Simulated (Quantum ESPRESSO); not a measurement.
# BaZrO3 (Pm-3m): zone-centre phonons, part 3 of 4

Aim: the zone-centre modes of BaZrO3 (Pm-3m).

Quantum ESPRESSO 7.5; DFT LDA, scalar-relativistic, plane waves, PseudoDojo norm-conserving pseudopotentials.

So far. Step 6 (Modes with the sum rule): The rule moves no optical mode by more than 0.2 cm⁻¹. Step 7 (The LO-TO splitting (1 0 0)): The field moves 3 modes; the highest of them now lies at 714 cm⁻¹, where the highest that moved away lay at 524.

### Step 8. Ground state, volume × 0.94

Bonds stiffen under compression, so frequencies follow the volume; the atoms are not relaxed anew.

File scf.in:

```
&CONTROL
  calculation = 'scf'
  prefix      = 'x'
  outdir      = './tmp'
  pseudo_dir  = './pseudo'
  tprnfor     = .true.
  tstress     = .true.
/
&SYSTEM
  ibrav       = 1
  celldm(1)   = 7.68162826
  nat         = 5
  ntyp        = 3
  ecutwfc     = 92.0
  occupations = 'fixed'
  nbnd        = 22
/
&ELECTRONS
  conv_thr         = 1.0d-12
  mixing_beta      = 0.7
  electron_maxstep = 100
/
ATOMIC_SPECIES
 Ba    137.3270  Ba.upf
 Zr     91.2240  Zr.upf
 O      15.9990  O.upf
ATOMIC_POSITIONS crystal
 Ba     0.000000000   0.000000000   0.000000000
 Zr     0.500000000   0.500000000   0.500000000
 O      0.000000000   0.500000000   0.500000000
 O      0.500000000   0.000000000   0.500000000
 O      0.500000000   0.500000000   0.000000000
K_POINTS automatic
 6 6 6 0 0 0
```

Launch:

```
$ OMP_NUM_THREADS=1 mpirun -n 4 pw.x -nk 4 -in scf.in > scf.out
```

Log:

```text
[banners, grids, parts of the stress and lines that vanish by symmetry left out]
[banner, memory and clock lines left out]
Program PWSCF v.7.5

[...]
kinetic-energy cutoff     =      92.0000  Ry
     charge density cutoff     =     368.0000  Ry
     scf convergence threshold =      1.0E-12
[...]
Exchange-correlation= SLA  PW   NOGX NOGC
                           (   1   4   0   0   0   0   0)
[...]
48 Sym. Ops., with inversion, found
[...]
number of k points=    20
[...]
End of self-consistent calculation
[...]
highest occupied, lowest unoccupied level (ev):    10.8239   14.1174
!    total energy              =    -257.51621976 Ry
[...]
convergence has been achieved in  15 iterations
[...]
atom    1 type  1   force =     0.00000000    0.00000000    0.00000000
     atom    2 type  2   force =     0.00000000    0.00000000    0.00000000
     atom    3 type  3   force =     0.00000000    0.00000000    0.00000000
     atom    4 type  3   force =     0.00000000    0.00000000    0.00000000
     atom    5 type  3   force =     0.00000000    0.00000000    0.00000000
     Total force =     0.000000     Total SCF correction =     0.000000
[...]
total   stress  (Ry/bohr**3)                   (kbar)     P=      124.04
[...]
XML data file, charge density, pseudopotentials, collected wavefunctions
```

Wall time 9.7 s (4 MPI ranks of AMD EPYC 9B45 (Zen 5), shared host).

This step gave:

```
volume per atom   : 13.43 Å³
pressure          : 12.40 GPa
gap on the k-mesh : 3.293 eV
```

### Step 9. Zone-centre response, volume × 0.94

It starts from a fresh copy of the ground state of step 8.

File ph.in:

```
phonons
&INPUTPH
  prefix = 'x'
  outdir = './tmp'
  fildyn = 's.dyn'
  tr2_ph = 1.0d-18
  epsil  = .true.
/
0.000000000000 0.000000000000 0.000000000000
```

Launch:

```
$ OMP_NUM_THREADS=1 mpirun -n 4 ph.x -nk 4 -in ph.in > ph.out
```

Log:

```text
[banners, grids, parts of the stress and lines that vanish by symmetry left out]
[banner, memory and clock lines left out]
Program PHONON v.7.5

     ./tmp/x.save/

     IMPORTANT: XC functional enforced from input :
     Exchange-correlation= PW
                           (   1   4   0   0   0   0   0)
     Any further DFT definition will be discarded
     Please, verify this is what you really want

     G-vector sticks info

     Reading collected, re-writing distributed wavefunctions in ./tmp/

     Number and degeneracy of irreps per q-point
       N         xq(1)         xq(2)         xq(3)   N irreps
       1   0.000000000   0.000000000   0.000000000       5
        3   3   3   3   3

     Calculation of q =    0.0000000   0.0000000   0.0000000

     phonons

     bravais-lattice index     =            1
     lattice parameter (alat)  =       7.6816  a.u.
     unit-cell volume          =     453.2730 (a.u.)^3
     number of atoms/cell      =            5
     number of atomic types    =            3
     kinetic-energy cut-off    =      92.0000  Ry
     charge density cut-off    =     368.0000  Ry
     convergence threshold     =      1.0E-18
     beta                      =       0.7000
     number of iterations used =            4
     Exchange-correlation= PW
                           (   1   4   0   0   0   0   0)

     celldm(1)=    7.68163  celldm(2)=    0.00000  celldm(3)=    0.00000
     celldm(4)=    0.00000  celldm(5)=    0.00000  celldm(6)=    0.00000

     crystal axes: (cart. coord. in units of alat)
               a(1) = (  1.0000  0.0000  0.0000 )
               a(2) = (  0.0000  1.0000  0.0000 )
               a(3) = (  0.0000  0.0000  1.0000 )

     reciprocal axes: (cart. coord. in units 2 pi/alat)
               b(1) = (  1.0000  0.0000  0.0000 )
               b(2) = (  0.0000  1.0000  0.0000 )
               b(3) = (  0.0000  0.0000  1.0000 )

     Atoms inside the unit cell:

     Cartesian axes

     site n.  atom      mass           positions (alat units)
        1  Ba    137.3270   tau(    1) = (    0.00000    0.00000    0.00000  )
        2  Zr     91.2240   tau(    2) = (    0.50000    0.50000    0.50000  )
        3  O      15.9990   tau(    3) = (    0.00000    0.50000    0.50000  )
        4  O      15.9990   tau(    4) = (    0.50000    0.00000    0.50000  )
        5  O      15.9990   tau(    5) = (    0.50000    0.50000    0.00000  )

     Computing dynamical matrix for
                    q = (   0.0000000   0.0000000   0.0000000 )

     49 Sym.Ops. (with q -> -q+G )

     G cutoff =  550.0405  (  54339 G-vectors)     FFT grid: ( 48, 48, 48)
     number of k points=    20
                       cart. coord. in units 2pi/alat
        k(    1) = (   0.0000000   0.0000000   0.0000000), wk =   0.0092593
        k(    2) = (   0.0000000   0.0000000   0.1666667), wk =   0.0555556
        k(    3) = (   0.0000000   0.0000000   0.3333333), wk =   0.0555556
        [... further k-points left out ...]

     PseudoPot. # 1 for Ba read from file:
     ./pseudo/Ba.upf
     Pseudo is Norm-conserving + core correction, Zval = 10.0

     PseudoPot. # 2 for Zr read from file:
     ./pseudo/Zr.upf
     Pseudo is Norm-conserving + core correction, Zval = 12.0

     PseudoPot. # 3 for O  read from file:
     ./pseudo/O.upf
     Pseudo is Norm-conserving + core correction, Zval =  6.0

     Mode symmetry, O_h (m-3m)  point group:

     Electric field:
     Dielectric constant
     Born effective charges as d Force / d E

     Atomic displacements:
     There are    5 irreducible representations

     Representation     1      3 modes -  To be done

     Representation     2      3 modes -  To be done

     Representation     3      3 modes -  To be done

     Representation     4      3 modes -  To be done

     Representation     5      3 modes -  To be done

     Alpha used in Ewald sum =   2.8000

     Electric Fields Calculation

      iter #   1   av.it.:   7.7
      thresh= 1.000E-02 alpha_mix =  0.700 |ddv_scf|^2 =  2.822E-08

      [... iterations left out ...]
      iter #   9   av.it.:  14.4
      thresh= 1.576E-10 alpha_mix =  0.700 |ddv_scf|^2 =  9.917E-20

     End of electric fields calculation

          Dielectric constant in cartesian axis

          (       4.914264878       0.000000000       0.000000000 )
          (       0.000000000       4.914264878       0.000000000 )
          (       0.000000000       0.000000000       4.914264878 )

          Effective charges (d Force / dE) in cartesian axis without acoustic sum rule applied (asr)

           atom    1  Ba    Mean Z*:        2.76635
      Ex  (        2.76635        0.00000        0.00000 )
      Ey  (        0.00000        2.76635        0.00000 )
      Ez  (        0.00000        0.00000        2.76635 )
           atom    2  Zr    Mean Z*:        6.13243
      Ex  (        6.13243        0.00000        0.00000 )
      Ey  (        0.00000        6.13243        0.00000 )
      Ez  (        0.00000        0.00000        6.13243 )
           atom    3  O     Mean Z*:       -2.96962
      Ex  (       -4.78625        0.00000        0.00000 )
      Ey  (        0.00000       -2.06130        0.00000 )
      Ez  (        0.00000        0.00000       -2.06130 )
           atom    4  O     Mean Z*:       -2.96962
      Ex  (       -2.06130        0.00000        0.00000 )
      Ey  (        0.00000       -4.78625        0.00000 )
      Ez  (        0.00000        0.00000       -2.06130 )
           atom    5  O     Mean Z*:       -2.96962
      Ex  (       -2.06130        0.00000        0.00000 )
      Ey  (        0.00000       -2.06130        0.00000 )
      Ez  (        0.00000        0.00000       -4.78625 )

          Effective charges Sum: Mean:       -0.01008
             -0.01008        0.00000        0.00000
              0.00000       -0.01008        0.00000
              0.00000        0.00000       -0.01008

          Effective charges (d Force / dE) in cartesian axis with asr applied:
           atom    1  Ba    Mean Z*:        2.76837
      E*x (        2.76837        0.00000        0.00000 )
      E*y (        0.00000        2.76837        0.00000 )
      E*z (        0.00000        0.00000        2.76837 )
           atom    2  Zr    Mean Z*:        6.13444
      E*x (        6.13444        0.00000        0.00000 )
      E*y (        0.00000        6.13444        0.00000 )
      E*z (        0.00000        0.00000        6.13444 )
           atom    3  O     Mean Z*:       -2.96760
      E*x (       -4.78424        0.00000        0.00000 )
      E*y (        0.00000       -2.05929        0.00000 )
      E*z (        0.00000        0.00000       -2.05929 )
           atom    4  O     Mean Z*:       -2.96760
      E*x (       -2.05929        0.00000        0.00000 )
      E*y (        0.00000       -4.78424        0.00000 )
      E*z (        0.00000        0.00000       -2.05929 )
           atom    5  O     Mean Z*:       -2.96760
      E*x (       -2.05929        0.00000        0.00000 )
      E*y (        0.00000       -2.05929        0.00000 )
      E*z (        0.00000        0.00000       -4.78424 )

     Representation #   1 modes #   1   2   3

     Self-consistent Calculation

      iter #   1   av.it.:   7.5
      thresh= 1.000E-02 alpha_mix =  0.700 |ddv_scf|^2 =  5.007E-07

      [... iterations left out ...]
      iter #   8   av.it.:  14.4
      thresh= 1.632E-09 alpha_mix =  0.700 |ddv_scf|^2 =  8.032E-19

     End of self-consistent calculation

     Convergence has been achieved

     Representation #   2 modes #   4   5   6

     Self-consistent Calculation

      iter #   1   av.it.:   8.2
      thresh= 1.000E-02 alpha_mix =  0.700 |ddv_scf|^2 =  9.181E-07

      [... iterations left out ...]
      iter #   9   av.it.:  13.8
      thresh= 2.173E-10 alpha_mix =  0.700 |ddv_scf|^2 =  3.867E-20

     End of self-consistent calculation

     Convergence has been achieved

     Representation #   3 modes #   7   8   9

     Self-consistent Calculation

      iter #   1   av.it.:   6.7
      thresh= 1.000E-02 alpha_mix =  0.700 |ddv_scf|^2 =  2.419E-07

      [... iterations left out ...]
      iter #   9   av.it.:  13.9
      thresh= 1.117E-10 alpha_mix =  0.700 |ddv_scf|^2 =  2.120E-20

     End of self-consistent calculation

     Convergence has been achieved

     Representation #   4 modes #  10  11  12

     Self-consistent Calculation

      iter #   1   av.it.:   7.6
      thresh= 1.000E-02 alpha_mix =  0.700 |ddv_scf|^2 =  5.737E-07

      [... iterations left out ...]
      iter #   8   av.it.:  14.5
      thresh= 1.291E-09 alpha_mix =  0.700 |ddv_scf|^2 =  4.945E-19

     End of self-consistent calculation

     Convergence has been achieved

     Representation #   5 modes #  13  14  15

     Self-consistent Calculation

      iter #   1   av.it.:   7.3
      thresh= 1.000E-02 alpha_mix =  0.700 |ddv_scf|^2 =  1.945E-07

      [... iterations left out ...]
      iter #   7   av.it.:  14.9
      thresh= 1.831E-10 alpha_mix =  0.700 |ddv_scf|^2 =  6.492E-20

     End of self-consistent calculation

     Convergence has been achieved

     Number of q in the star =    1
     List of q in the star:
          1   0.000000000   0.000000000   0.000000000

          Dielectric constant in cartesian axis

          (       4.914264878       0.000000000       0.000000000 )
          (       0.000000000       4.914264878       0.000000000 )
          (       0.000000000       0.000000000       4.914264878 )

          Effective charges (d Force / dE) in cartesian axis without acoustic sum rule applied (asr)

           atom    1  Ba    Mean Z*:        2.76635
      Ex  (        2.76635        0.00000        0.00000 )
      Ey  (        0.00000        2.76635        0.00000 )
      Ez  (        0.00000        0.00000        2.76635 )
           atom    2  Zr    Mean Z*:        6.13243
      Ex  (        6.13243        0.00000        0.00000 )
      Ey  (        0.00000        6.13243        0.00000 )
      Ez  (        0.00000        0.00000        6.13243 )
           atom    3  O     Mean Z*:       -2.96962
      Ex  (       -4.78625        0.00000        0.00000 )
      Ey  (        0.00000       -2.06130        0.00000 )
      Ez  (        0.00000        0.00000       -2.06130 )
           atom    4  O     Mean Z*:       -2.96962
      Ex  (       -2.06130        0.00000        0.00000 )
      Ey  (        0.00000       -4.78625        0.00000 )
      Ez  (        0.00000        0.00000       -2.06130 )
           atom    5  O     Mean Z*:       -2.96962
      Ex  (       -2.06130        0.00000        0.00000 )
      Ey  (        0.00000       -2.06130        0.00000 )
      Ez  (        0.00000        0.00000       -4.78625 )

          Effective charges Sum: Mean:       -0.01008
             -0.01008        0.00000        0.00000
              0.00000       -0.01008        0.00000
              0.00000        0.00000       -0.01008

          Effective charges (d Force / dE) in cartesian axis with asr applied:
           atom    1  Ba    Mean Z*:        2.76837
      E*x (        2.76837        0.00000        0.00000 )
      E*y (        0.00000        2.76837        0.00000 )
      E*z (        0.00000        0.00000        2.76837 )
           atom    2  Zr    Mean Z*:        6.13444
      E*x (        6.13444        0.00000        0.00000 )
      E*y (        0.00000        6.13444        0.00000 )
      E*z (        0.00000        0.00000        6.13444 )
           atom    3  O     Mean Z*:       -2.96760
      E*x (       -4.78424        0.00000        0.00000 )
      E*y (        0.00000       -2.05929        0.00000 )
      E*z (        0.00000        0.00000       -2.05929 )
           atom    4  O     Mean Z*:       -2.96760
      E*x (       -2.05929        0.00000        0.00000 )
      E*y (        0.00000       -4.78424        0.00000 )
      E*z (        0.00000        0.00000       -2.05929 )
           atom    5  O     Mean Z*:       -2.96760
      E*x (       -2.05929        0.00000        0.00000 )
      E*y (        0.00000       -2.05929        0.00000 )
      E*z (        0.00000        0.00000       -4.78424 )

     Diagonalizing the dynamical matrix

     q = (    0.000000000   0.000000000   0.000000000 )

 **************************************************************************
     freq (    1) =      -0.044095 [THz] =      -1.470857 [cm-1]
     freq (    2) =      -0.044095 [THz] =      -1.470857 [cm-1]
     freq (    3) =      -0.044095 [THz] =      -1.470857 [cm-1]
     freq (    4) =       3.605797 [THz] =     120.276457 [cm-1]
     freq (    5) =       3.605797 [THz] =     120.276457 [cm-1]
     freq (    6) =       3.605797 [THz] =     120.276457 [cm-1]
     freq (    7) =       4.484059 [THz] =     149.572095 [cm-1]
     freq (    8) =       4.484059 [THz] =     149.572095 [cm-1]
     freq (    9) =       4.484059 [THz] =     149.572095 [cm-1]
     freq (   10) =       5.491984 [THz] =     183.192852 [cm-1]
     freq (   11) =       5.491984 [THz] =     183.192852 [cm-1]
     freq (   12) =       5.491984 [THz] =     183.192852 [cm-1]
     freq (   13) =      18.339876 [THz] =     611.752422 [cm-1]
     freq (   14) =      18.339876 [THz] =     611.752422 [cm-1]
     freq (   15) =      18.339876 [THz] =     611.752422 [cm-1]
 **************************************************************************

     Mode symmetry, O_h (m-3m)  point group:

     freq (   1-   3) =         -1.5  [cm-1]   --> T_1u G_15  G_4- I
     freq (   4-   6) =        120.3  [cm-1]   --> T_1u G_15  G_4- I
     freq (   7-   9) =        149.6  [cm-1]   --> T_2u G_25  G_5-
     freq (  10-  12) =        183.2  [cm-1]   --> T_1u G_15  G_4- I
     freq (  13-  15) =        611.8  [cm-1]   --> T_1u G_15  G_4- I
```

Wall time 4.7 min (4 MPI ranks).

Read from the output:

* miss of the charge sum rule: 0.01007 e
* largest acoustic frequency at the zone centre before the sum rule: -1.47 cm⁻¹
* highest optical zone-centre mode (no LO-TO term): 611.8 cm⁻¹
* lowest optical zone-centre mode: 120.3 cm⁻¹
* mean high-frequency dielectric constant: 4.914
* largest Born charge in size (third of the trace): 6.132 e

Born charge (rows field, columns displacement), before the sum rule (e), principal values of the symmetric part by kind of site:

| atom | atoms with these values | low | middle | high | mean |
| --- | --- | --- | --- | --- | --- |
| Ba1 | 1 | 2.77 | 2.77 | 2.77 | 2.77 |
| Zr2 | 1 | 6.13 | 6.13 | 6.13 | 6.13 |
| O3 | 3 | -4.79 | -2.06 | -2.06 | -2.97 |

In full for Zr2:

```
6.13 0.00 0.00
0.00 6.13 0.00
0.00 0.00 6.13
```

High-frequency dielectric tensor:

```
4.91 0.00 0.00
0.00 4.91 0.00
0.00 0.00 4.91
```

The highest optical mode without the LO-TO term lies at 611.8 cm⁻¹, and the lowest at 120.3 cm⁻¹.

### Step 10. Ground state, volume × 0.97

scf.in, as its differences from that of step 8:

```diff
@@ -10,3 +10,3 @@
   ibrav       = 1
-  celldm(1)   = 7.68162826
+  celldm(1)   = 7.76249345
   nat         = 5
```

Launch:

```
$ OMP_NUM_THREADS=1 mpirun -n 4 pw.x -nk 4 -in scf.in > scf.out
```

Log:

```text
[banners, grids, parts of the stress and lines that vanish by symmetry left out]
[banner, memory and clock lines left out]
Program PWSCF v.7.5

[...]
kinetic-energy cutoff     =      92.0000  Ry
     charge density cutoff     =     368.0000  Ry
     scf convergence threshold =      1.0E-12
[...]
Exchange-correlation= SLA  PW   NOGX NOGC
                           (   1   4   0   0   0   0   0)
[...]
48 Sym. Ops., with inversion, found
[...]
number of k points=    20
[...]
End of self-consistent calculation
[...]
highest occupied, lowest unoccupied level (ev):    10.3749   13.6087
!    total energy              =    -257.52503389 Ry
[...]
convergence has been achieved in  15 iterations
[...]
atom    1 type  1   force =     0.00000000    0.00000000    0.00000000
     atom    2 type  2   force =     0.00000000    0.00000000    0.00000000
     atom    3 type  3   force =     0.00000000    0.00000000    0.00000000
     atom    4 type  3   force =     0.00000000    0.00000000    0.00000000
     atom    5 type  3   force =     0.00000000    0.00000000    0.00000000
     Total force =     0.000000     Total SCF correction =     0.000000
[...]
total   stress  (Ry/bohr**3)                   (kbar)     P=       57.00
[...]
XML data file, charge density, pseudopotentials, collected wavefunctions
```

Elapsed: 9.7 s, on 4 MPI ranks.

This step gave:

| Property | Result |
| --- | --- |
| volume per atom | 13.86 Å³ |
| pressure | 5.7 GPa |
| gap on the k-mesh | 3.234 eV |

(Part 3 of 4 ends here.)

[Host names and launcher messages were left out of these logs when they were recorded.]

[Logs are printed without paths, hosts, clocks, repeated set-up lines and the standing remarks that a program may print on its own settings, such as how far it seeks lower states.]

[Hosts, paths, dates, database ids (printed as entryN), source tags and the programs' standing remarks are cut or masked in the printed files.]
